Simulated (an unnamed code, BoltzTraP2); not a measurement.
**La2AsN (invented, CuAu-ordered zincblende type): band edges, effective masses and transport**

Aim: where do the bands of La2AsN (invented, CuAu-ordered zincblende type) have their extrema, how heavy are electrons and holes, and what Seebeck coefficient follows?

Calculated with the unnamed code; DFT PBE, scalar-relativistic, plane waves, PAW.

Most raw output is cut from this account.

## 1. The structure

It takes space group P-4m2 (No. 115, tetragonal). The conventional cell has a = 4.915 Å, b = 4.915 Å, c = 6.951 Å, α = 90.00°, β = 90.00°, γ = 90.00°. Nearest to N lie 4 La at 3.01 Å. Nearest to As lie 4 La at 3.01 Å. Nearest to La lie 2 As at 3.01 Å and 2 N at 3.01 Å. Farther neighbours and most contacts between anions are not listed.

Structure file:

```
N As La
1.0
     4.91531    0.00000    0.00000
     0.00000    4.91531    0.00000
     0.00000    0.00000    6.95130
N As La
1 1 2
Direct
  0.00000 0.00000 0.00000
  0.50000 0.50000 0.50000
  0.00000 0.50000 0.25000
  0.50000 0.00000 0.75000
```

## 2. A first look on a coarse mesh

A coarse mesh with broad smearing shows cheaply whether there is a gap and how far the cell is from rest. The later settings follow from it.

input.yaml

```yaml
crystal:
  lattice:
    - [4.91531, 0.0, 0.0]
    - [0.0, 4.91531, 0.0]
    - [0.0, 0.0, 6.9513]
  atoms:
    - { symbol: "N", position: [0.0, 0.0, 0.0] }
    - { symbol: As, position: [0.5, 0.5, 0.5] }
    - { symbol: La, position: [0.0, 0.5, 0.25] }
    - { symbol: La, position: [0.5, 0.0, 0.75] }
kpoints:
  mp_grid: { grid: [4, 4, 4] }
hamiltonian:
  xc: pbe
scf:
  occupations: { method: gaussian, width: 0.1 }
output:
  forces: true
  stress: true
  eigenvalues: true
```

On the command line:

```
$ dft run input.yaml --threads 2 --pin off --max-ram 5120MiB --backend cpu --events-out ev --progress --plain --runs-dir out
```

The job ended after 4.5 s (2 threads of AMD EPYC 7R43, shared host; peak memory 0.45 GiB).

A gap read on the k-mesh alone can miss the band edges.

This step gave:

```
free energy                         : -17741.6179 eV
pressure                            : -8.842 GPa
energy per atom                     : -4435.4045 eV
volume per atom                     : 41.99 Å³
VBM k                               : -0.5, -0.5, -0.5
CBM k                               : 0, 0, 0
gap on the ground-state mesh        : 0.6128 eV
direct gap on the ground-state mesh : 0.7530 eV
```

Force by atom:

```
atom  x (eV/Å)  y (eV/Å)  z (eV/Å)  size
  N1      0.00      0.00      0.00  0.00
 As2      0.00      0.00      0.00  0.00
 La3      0.00      0.00     -1.97  1.97
 La4      0.00      0.00      1.97  1.97
```

The cell starts stretched (-8.8 GPa), and the mesh shows a gap of 0.61 eV.

## 3. Rough relaxation

The start is far from rest, so a rough relaxation on the coarse mesh comes first.

input.yaml, as its differences from that of step 2:

```diff
@@ -20 +20,6 @@
   eigenvalues: true
+relax:
+  adjacent_minimum: "off"
+  f_tol: 0.05
+  max_steps: 80
+  cell: { stress_tol: 0.5 }
```

Run time: 28 s. Hardware: 2 threads; peak memory 0.5 GiB.

Relaxation path:

```
step  energy less that of the first step (eV)  largest force component (eV/Å)  pressure (GPa)  volume (Å³)
   1                                   0.0000                          1.9730           -8.84       167.95
   2                                  -1.4612                          1.2432           -8.88       153.19
   3                                  -2.7241                          0.3507           -6.00       133.08
   4                                  -3.0701                          0.1924            1.57       114.05
   5                                  -3.0873                          0.0993           -0.26       117.45
   6                                  -3.0894                          0.0202           -0.07       117.03
  7*                                  -3.0837                          0.0204           -0.14       117.03
```

Relaxation steps marked * repeat the geometry before them on a plane-wave basis chosen anew for their cell, so energy and pressure can jump there.

Forces are held to the 8 operations that the run works with; a distortion that breaks them can't arise in this run.

```
conventional cell, symmetrised  before  after   change
                         a (Å)   4.915  4.352  -11.5 %
                         b (Å)   4.915  4.352  -11.5 %
                         c (Å)   6.951  6.179  -11.1 %
              volume (Å³/atom)   41.99  29.26  -30.3 %
```

The atoms that moved most (Å, as changes of fractional coordinates times the final cell):

| atom | dx | dy | dz | length |
| --- | --- | --- | --- | --- |
| La4 | 0.000 | 0.000 | 0.378 | 0.378 |
| La3 | 0.000 | 0.000 | -0.378 | 0.378 |

The relaxed structure:

```xyz
4
Lattice="4.3520 0.0000 0.0000 0.0000 4.3520 0.0000 0.0000 0.0000 6.1793" Properties=species:S:1:pos:R:3 pbc="T T T"
N     0.0000    0.0000    0.0000
As    2.1760    2.1760    3.0896
La    0.0000    2.1760    1.1667
La    2.1760    0.0000    5.0126
```

This step gave:

```yaml
free_energy: -17744.7016 eV
energy_at_zero_smearing: -17744.7015 eV
pressure: -0.1446 GPa
energy_per_atom: -4436.1754 eV
volume_per_atom: 29.26 Å³
vbm_k: 0, 0, 0
gap_on_the_ground_state_mesh: 0.3238 eV
direct_gap_on_the_ground_state_mesh: 0.3238 eV
```

The relaxation ends with a largest force component of 0.020 eV/Å and a pressure of -0.14 GPa.

## 4. Relaxation

Gaps and masses hang on the geometry, which is therefore relaxed at this level first.

input.yaml

```yaml
crystal:
  lattice:
    - [4.3519619266, 0.0, 0.0]
    - [0.0, 4.3519619266, 0.0]
    - [0.0, 0.0, 6.1792903843]
  atoms:
    - { symbol: "N", position: [0.0, 0.0, 0.0] }
    - { symbol: As, position: [0.5, 0.5, 0.5] }
    - { symbol: La, position: [0.0, 0.5, 0.1888022029] }
    - { symbol: La, position: [0.5, 0.0, 0.8111977971] }
kpoints:
  mp_grid: { grid: [8, 8, 6] }
hamiltonian:
  xc: pbe
scf:
  occupations: { method: gaussian, width: 0.02 }
output:
  forces: true
  stress: true
  eigenvalues: true
relax:
  adjacent_minimum: "off"
  f_tol: 0.005
  max_steps: 80
  cell: { stress_tol: 0.05 }
```

Run time: 78 s. Hardware: 2 threads; peak memory 0.54 GiB.

Step by step:

| step | energy less that of the first step (eV) | largest force component (eV/Å) | pressure (GPa) | volume (Å³) |
| --- | --- | --- | --- | --- |
| 1 | 0.0000 | 0.0748 | -0.17 | 117.03 |
| 2 | 0.0015 | 0.1606 | 0.20 | 116.24 |
| 3 | -0.0011 | 0.0003 | -0.01 | 116.69 |
| 4 | -0.0012 | 0.0055 | 0.01 | 116.64 |
| 5 | -0.0014 | 0.0002 | 0.01 | 116.61 |
| 6 | -0.0015 | 0.0016 | 0.00 | 116.59 |
| 7* | -0.0013 | 0.0016 | 0.00 | 116.59 |

Relaxation steps marked * repeat the geometry before them on a plane-wave basis chosen anew for their cell, so energy and pressure can jump there. Relaxation step 2 was tried and not accepted.

The run keeps the 8 symmetry operations that it works with, so distortions that break them were not tested.

| conventional cell, symmetrised | before | after | change |
| --- | --- | --- | --- |
| a (Å) | 4.352 | 4.373 | +0.5 % |
| b (Å) | 4.352 | 4.373 | +0.5 % |
| c (Å) | 6.179 | 6.097 | -1.3 % |
| volume (Å³/atom) | 29.26 | 29.15 | -0.4 % |

The atoms that moved most (Å, as changes of fractional coordinates times the final cell):

```
atom     dx     dy      dz  length
 La3  0.000  0.000  -0.016   0.016
 La4  0.000  0.000   0.016   0.016
```

Final coordinates:

```
N As La
1.0
     4.37309    0.00000    0.00000
     0.00000    4.37309    0.00000
     0.00000    0.00000    6.09660
N As La
1 1 2
Cartesian
  0.0000 0.0000 0.0000
  2.1865 2.1865 3.0483
  0.0000 2.1865 1.1352
  2.1865 0.0000 4.9614
```

Numbers from this step:

```
free energy                         : -17744.7129 eV
pressure                            : -2.34e-5 GPa
energy per atom                     : -4436.1782 eV
volume per atom                     : 29.15 Å³
gap on the ground-state mesh        : 0.3517 eV
direct gap on the ground-state mesh : 0.3517 eV
```

The relaxation ends with a largest force component of 0.0016 eV/Å and a pressure of 0.00 GPa.

## 5. Tight relaxation

The runs that follow take small differences, which need a base closer to rest than an ordinary relaxation gives.

input.yaml

```yaml
crystal:
  lattice:
    - [4.3730898271, 0.0, 0.0]
    - [0.0, 4.3730898271, 0.0]
    - [0.0, 0.0, 6.0965997561]
  atoms:
    - { symbol: "N", position: [0.0, 0.0, 0.0] }
    - { symbol: As, position: [0.5, 0.5, 0.5] }
    - { symbol: La, position: [0.0, 0.5, 0.1861944839] }
    - { symbol: La, position: [0.5, 0.0, 0.8138055161] }
kpoints:
  mp_grid: { grid: [8, 8, 6] }
hamiltonian:
  xc: pbe
scf:
  occupations: { method: fixed }
output:
  forces: true
  stress: true
  eigenvalues: true
  write_density: true
  write_potential: true
  elf: true
  volumetric_format: npy
relax:
  adjacent_minimum: "off"
  f_tol: 0.001
  max_steps: 60
  cell: { stress_tol: 0.01 }
```

Elapsed: 64 s, on 2 threads; peak memory 0.53 GiB; 2.1 min of CPU time.

Relaxation path:

```
step  energy less that of the first step (eV)  largest force component (eV/Å)  pressure (GPa)  volume (Å³)
   1                                   0.0000                          0.0016            0.00       116.59
   2                                   0.0000                          0.0026            0.00       116.59
   3                                   0.0000                          0.0039            0.00       116.58
   4                                   0.0000                          0.0010            0.00       116.56
   5                                   0.0000                          0.0001            0.00       116.56
  6*                                   0.0000                          0.0001            0.00       116.56
```

Relaxation steps marked * repeat the geometry before them on a plane-wave basis chosen anew for their cell, so energy and pressure can jump there.

Forces are held to the 8 operations that the run works with; a distortion that breaks them can't arise in this run.

```csv
"conventional cell, symmetrised",before,after,change
a (Å),4.373,4.381,+0.2 %
b (Å),4.373,4.381,+0.2 %
c (Å),6.097,6.074,-0.4 %
volume (Å³/atom),29.15,29.14,-0.0 %
```

Numbers from this step:

```yaml
pressure: -2.22e-4 GPa
volume_per_atom: 29.14 Å³
gap_on_the_ground_state_mesh: 0.3645 eV
direct_gap_on_the_ground_state_mesh: 0.3645 eV
```

Electrostatic potential energy in the ac plane at fractional y = 0.000, with atoms of N and La within 0.2 Å of it. With pseudopotentials it is smooth inside the atoms' cores, unlike the true potential.

Ten even steps from '0' (-39 eV) to '9' (13 eV), each cell a mean:
```
01787532468850
46885200036885
99973024115899
99973036205899
99974001026899
99986311257899
99988765678999
99999888889999
99999999999999
99999999999999
99999999999999
99999999999999
99999999999999
99999999999999
99999999999999
99999999999999
78999999999997
13899988899962
00698877789940
```
Columns run along a (4.4 Å; values clipped at the 3rd and 97th percentile), rows up along c (6.1 Å). Atoms in or near the plane, at fractional coordinates: N at (0.00, 0.00), La at (0.50, 0.81).

ELF in the ac plane at fractional y = 0.000, with atoms of N and La within 0.2 Å of it. It is the smooth field of the valence electrons, not physical close to the nuclei.

Values, 19 rows by 14 columns, each cell a mean:
```
0.42 0.69 0.76 0.42 0.29 0.61 0.80 0.83 0.76 0.48 0.28 0.56 0.78 0.60
0.78 0.79 0.60 0.31 0.52 0.74 0.69 0.65 0.72 0.70 0.40 0.37 0.71 0.80
0.78 0.67 0.34 0.34 0.71 0.67 0.27 0.12 0.41 0.76 0.59 0.26 0.48 0.73
0.56 0.38 0.17 0.43 0.81 0.70 0.21 0.05 0.38 0.82 0.72 0.28 0.22 0.46
0.28 0.16 0.10 0.44 0.83 0.84 0.57 0.39 0.68 0.87 0.73 0.27 0.10 0.20
0.08 0.04 0.05 0.29 0.70 0.85 0.82 0.79 0.84 0.82 0.57 0.16 0.04 0.05
0.02 0.02 0.02 0.10 0.30 0.53 0.62 0.63 0.60 0.46 0.22 0.05 0.02 0.02
0.01 0.01 0.02 0.03 0.06 0.13 0.18 0.19 0.16 0.10 0.05 0.02 0.01 0.01
0.02 0.02 0.02 0.03 0.03 0.04 0.04 0.05 0.04 0.04 0.03 0.03 0.02 0.02
0.02 0.02 0.03 0.04 0.05 0.06 0.06 0.06 0.06 0.06 0.05 0.04 0.03 0.02
0.02 0.02 0.03 0.05 0.06 0.07 0.08 0.08 0.08 0.07 0.06 0.05 0.03 0.02
0.02 0.02 0.03 0.04 0.06 0.07 0.08 0.08 0.07 0.07 0.05 0.04 0.03 0.02
0.05 0.04 0.04 0.04 0.05 0.06 0.06 0.07 0.06 0.06 0.05 0.04 0.04 0.05
0.19 0.17 0.12 0.08 0.06 0.05 0.05 0.05 0.05 0.05 0.06 0.09 0.14 0.17
0.48 0.45 0.36 0.24 0.13 0.07 0.05 0.04 0.05 0.08 0.17 0.29 0.40 0.47
0.71 0.69 0.61 0.47 0.27 0.10 0.05 0.03 0.06 0.15 0.34 0.53 0.65 0.70
0.82 0.81 0.76 0.63 0.36 0.11 0.04 0.03 0.05 0.18 0.47 0.69 0.79 0.82
0.59 0.75 0.81 0.65 0.31 0.11 0.11 0.13 0.10 0.15 0.44 0.74 0.81 0.70
0.15 0.57 0.81 0.58 0.23 0.24 0.44 0.52 0.37 0.19 0.33 0.71 0.77 0.42
```
Columns run along a (4.4 Å), rows up along c (6.1 Å). Atoms in or near the plane, at fractional coordinates: N at (0.00, 0.00), La at (0.50, 0.81).

Valence density in the ac plane at fractional y = 0.000, with atoms of N and La within 0.2 Å of it. It is the smooth field of the valence electrons, not physical close to the nuclei.

Ten even steps from '0' (0.0 e/Å³) to '9' (3.5 e/Å³), each cell a mean:
```
96211223211148
43111344421124
11012444432011
00013443442000
00002444431000
00001234320000
00000111100000
00000000000000
00000000000000
00000000000000
00000000000000
00000000000000
00000000000000
00000000000000
00000000000000
00000000000000
32100000000012
75200000000136
98310000000159
```
Columns run along a (4.4 Å), rows up along c (6.1 Å). Atoms in or near the plane, at fractional coordinates: N at (0.00, 0.00), La at (0.50, 0.81).

## 6. Bands over the whole zone

A mesh of 14×14×10 points at fixed density shows where the extrema lie and feeds the interpolation.

input.yaml

```yaml
crystal:
  lattice:
    - [4.3805266614, 0.0, 0.0]
    - [0.0, 4.3805266614, 0.0]
    - [0.0, 0.0, 6.07424587]
  atoms:
    - { symbol: "N", position: [0.0, 0.0, 0.0] }
    - { symbol: As, position: [0.5, 0.5, 0.5] }
    - { symbol: La, position: [0.0, 0.5, 0.1857241212] }
    - { symbol: La, position: [0.5, 0.0, 0.8142758788] }
kpoints:
  mp_grid: { grid: [8, 8, 6] }
  band_path:
    path:
      - [[0.0, 0.0, 0.0], [0.0, 0.5, 0.0], [0.5, 0.5, 0.0], [0.0, 0.0, 0.0], [0.0, 0.0, 0.5], [0.0, 0.5, 0.5], [0.5, 0.5, 0.5], [0.0, 0.0, 0.5]]
      - [[0.0, 0.5, 0.0], [0.0, 0.5, 0.5]]
      - [[0.5, 0.5, 0.0], [0.5, 0.5, 0.5]]
    npoints: 8
hamiltonian:
  xc: pbe
scf:
  occupations: { method: gaussian, width: 0.01 }
  n_extra_bands: 10
output:
  eigenvalues: true
  boltztrap: { nscf_kmesh: [14, 14, 10] }
checkpoint:
  read: start.run
  write: ck
  compress: false
  write_wavefunctions: false
  write_every: 100000
```

Wall time 43 s (2 threads); peak memory 0.67 GiB; 85 s of CPU time.

This step gave:

```
gap on the ground-state mesh        : 0.3646 eV
direct gap on the ground-state mesh : 0.3646 eV
```

The electronic bands at the labelled points (eV, zero at the Fermi level of the run; v1 is the highest filled band, c1 the lowest empty one):

```csv
point,v4,v3,v2,v1,c1,c2,c3,c4
Γ,-1.84,-1.76,-0.18,-0.18,0.18,1.71,2.48,2.53
halfway,-1.70,-1.64,-0.78,-0.39,0.56,1.97,2.29,2.50
X,-1.82,-1.53,-1.30,-0.54,1.36,1.67,2.37,2.57
halfway,-1.42,-1.34,-0.74,-0.58,1.07,1.97,2.17,2.60
M,-0.80,-0.78,-0.78,-0.48,1.12,1.67,2.57,2.57
halfway,-1.64,-1.26,-0.71,-0.69,0.74,1.92,2.34,2.45
Γ,-1.84,-1.76,-0.18,-0.18,0.18,1.71,2.48,2.53
halfway,-1.72,-1.72,-0.44,-0.44,0.69,1.85,2.48,2.57
Z,-1.55,-1.55,-0.73,-0.73,1.11,1.90,2.48,2.56
halfway,-1.73,-1.40,-1.12,-0.82,1.59,1.72,2.38,2.53
R,-1.51,-1.49,-1.39,-0.91,1.22,2.22,2.36,2.38
halfway,-1.35,-1.30,-0.92,-0.88,1.03,2.18,2.19,2.41
A,-1.19,-1.19,-0.82,-0.48,1.17,1.75,1.92,1.92
halfway,-1.57,-1.26,-1.18,-1.03,1.46,1.98,2.33,2.45
Z,-1.55,-1.55,-0.73,-0.73,1.11,1.90,2.48,2.56
jump to X,-1.82,-1.53,-1.30,-0.54,1.36,1.67,2.37,2.57
halfway,-1.68,-1.50,-1.33,-0.75,1.33,2.07,2.29,2.51
R,-1.51,-1.49,-1.39,-0.91,1.22,2.22,2.36,2.38
jump to M,-0.80,-0.78,-0.78,-0.48,1.12,1.67,2.57,2.57
halfway,-0.92,-0.92,-0.81,-0.48,1.14,1.71,2.28,2.28
A,-1.19,-1.19,-0.82,-0.48,1.17,1.75,1.92,1.92
```

The path shows a direct gap of 0.36 eV (valence top at Γ, conduction bottom at Γ).

## 7. Search between mesh points

An extremum need not lie on a mesh point. Small steps around each candidate give slope and curvature, and a Newton step moves towards the true extremum.

input.yaml, the sections that differ from step 6:

```yaml
kpoints:
  mp_grid: { grid: [8, 8, 6] }
output:
  eigenvalues: true
  eigenstates:
    kpoints:
      - [0.428571429, 0.428571429, 0.0]
      - [0.464285714, 0.428571429, 0.0]
      - [0.428571429, 0.464285714, 0.0]
      - [0.428571429, 0.428571429, 0.049523121]
      - [0.453825242, 0.453825242, 0.0]
      - [0.453825242, 0.403317615, 0.0]
      - [0.453825242, 0.428571429, 0.035018135]
      - [0.453825242, 0.428571429, -0.035018135]
      - [0.428571429, 0.453825242, 0.035018135]
      - [0.428571429, 0.453825242, -0.035018135]
      - [0.392857143, 0.428571429, 0.0]
      - [0.428571429, 0.392857143, 0.0]
      - [0.428571429, 0.428571429, -0.049523121]
      - [0.403317615, 0.403317615, 0.0]
      - [0.403317615, 0.453825242, 0.0]
      - [0.403317615, 0.428571429, -0.035018135]
      - [0.403317615, 0.428571429, 0.035018135]
      - [0.428571429, 0.403317615, -0.035018135]
      - [0.428571429, 0.403317615, 0.035018135]
# crystal, hamiltonian, scf, checkpoint: as in step 6
```

Run time: 8.8 s. Hardware: 2 threads; peak memory 0.52 GiB.

## 8. Search between mesh points

input.yaml, the sections that differ from step 7:

```yaml
output:
  eigenvalues: true
  eigenstates:
    kpoints:
      - [0.39603558, 0.39603558, 0.0]
      - [0.407940341, 0.39603558, 0.0]
      - [0.39603558, 0.407940341, 0.0]
      - [0.39603558, 0.39603558, 0.016507707]
      - [0.404453517, 0.404453517, 0.0]
      - [0.404453517, 0.387617642, 0.0]
      - [0.404453517, 0.39603558, 0.011672712]
      - [0.404453517, 0.39603558, -0.011672712]
      - [0.39603558, 0.404453517, 0.011672712]
      - [0.39603558, 0.404453517, -0.011672712]
      - [0.384130818, 0.39603558, 0.0]
      - [0.39603558, 0.384130818, 0.0]
      - [0.39603558, 0.39603558, -0.016507707]
      - [0.387617642, 0.387617642, 0.0]
      - [0.387617642, 0.404453517, 0.0]
      - [0.387617642, 0.39603558, -0.011672712]
      - [0.387617642, 0.39603558, 0.011672712]
      - [0.39603558, 0.387617642, -0.011672712]
      - [0.39603558, 0.387617642, 0.011672712]
# crystal, kpoints, hamiltonian, scf, checkpoint: as in step 7
```

It took 8.3 s on 2 threads; peak memory 0.52 GiB; 16 s of CPU time.

## 9. Curvature at the band edges

Central differences along 13 directions give the curvature at each extremum. Two step lengths are used, which the caption names.

input.yaml, the sections that differ from step 8:

```yaml
output:
  eigenvalues: true
  eigenstates:
    kpoints:
      - [0.0, 0.0, 0.0]
      - [0.00557746, 0.0, 0.0]
      - [0.0, 0.00557746, 0.0]
      - [0.0, 0.0, 0.00773397]
      - [0.00394386, 0.00394386, 0.0]
      - [0.00394386, -0.00394386, 0.0]
      - [0.00394386, 0.0, 0.005468743]
      - [0.00394386, 0.0, -0.005468743]
      [... 151 more points cut here ...]
# crystal, kpoints, hamiltonian, scf, checkpoint: as in step 8
```

Run time: 24 s. Hardware: 2 threads; peak memory 0.6 GiB; 47 s of CPU time.

Numbers from this step:

```yaml
gap: 0.3646 eV
least_direct_gap_at_the_extrema: 0.3646 eV
```

Principal masses from central differences at 0.008 and 0.03 1/Å; none where several bands meet, where no mass tensor could be fitted or where the gap at the point is too small for a parabola. Band extrema:

```csv
band,point,k1,k2,k3,valleys in the zone,degeneracy,E - E_VBM (eV),direct gap there (eV),m1 (m_e),m2 (m_e),m3 (m_e),DOS mass of one valley (m_e),conductivity mass (m_e),non-parabolicity (1/eV)
conduction,Γ,0,0,0,1,1,0.3646,0.3646,0.256,0.256,0.319,0.276,0.274,-
valence,Γ,0,0,0,1,2,0,0.3646,-,-,-,-,-,-
valence,Γ-M 0.80,0.3995,0.3995,0,4,1,-0.2016,1.341,0.883,1.56,2.14,1.44,1.34,-
```

Cartesian directions of the cell. Directional masses, by row:

| band | point | branch from the edge | offset from the edge (eV) | m along 100 (m_e) | m along 010 (m_e) | m along 001 (m_e) | m along 110 (m_e) | m along 101 (m_e) | m along 011 (m_e) | m along 111 (m_e) |
| --- | --- | --- | --- | --- | --- | --- | --- | --- | --- | --- |
| conduction | Γ | 1 | 0 | 0.256 | 0.256 | 0.319 | 0.256 | 0.284 | 0.284 | 0.274 |
| valence | Γ | 1 | 0 | 1.68 | 1.68 | 0.814 | 0.832 | 1.1 | 1.1 | 0.835 |
| valence | Γ | 2 | 0 | 0.241 | 0.241 | 0.814 | 0.281 | 0.365 | 0.365 | 0.357 |
| valence | Γ-M 0.80 | 1 | 0 | 1.13 | 1.13 | 2.15 | 0.881 | 1.48 | 1.48 | 1.1 |

Band alignment, in eV, zero at the valence-band maximum:

|  | energy (eV) |
| --- | --- |
| conduction Γ | 0.36 |
| valence Γ | 0.00 |
| valence Γ | 0.00 |
| valence Γ-M 0.80 | -0.20 |

The refined gap is 0.365 eV, within a few meV of the value on the ground-state mesh. Spin–orbit coupling is left out, and with these heavy atoms it can move the edges and change the masses.

[end of part 1 of 2]

[Launcher and loader lines and one remark on files are left out of these logs.]

[Logs are printed without paths, hosts, clocks, repeated set-up lines and the standing remarks that a program may print on its own settings, such as how far it seeks lower states.]

[Hosts, paths, dates, database ids (printed as entryN), source tags and the programs' standing remarks are cut or masked in the printed files.]
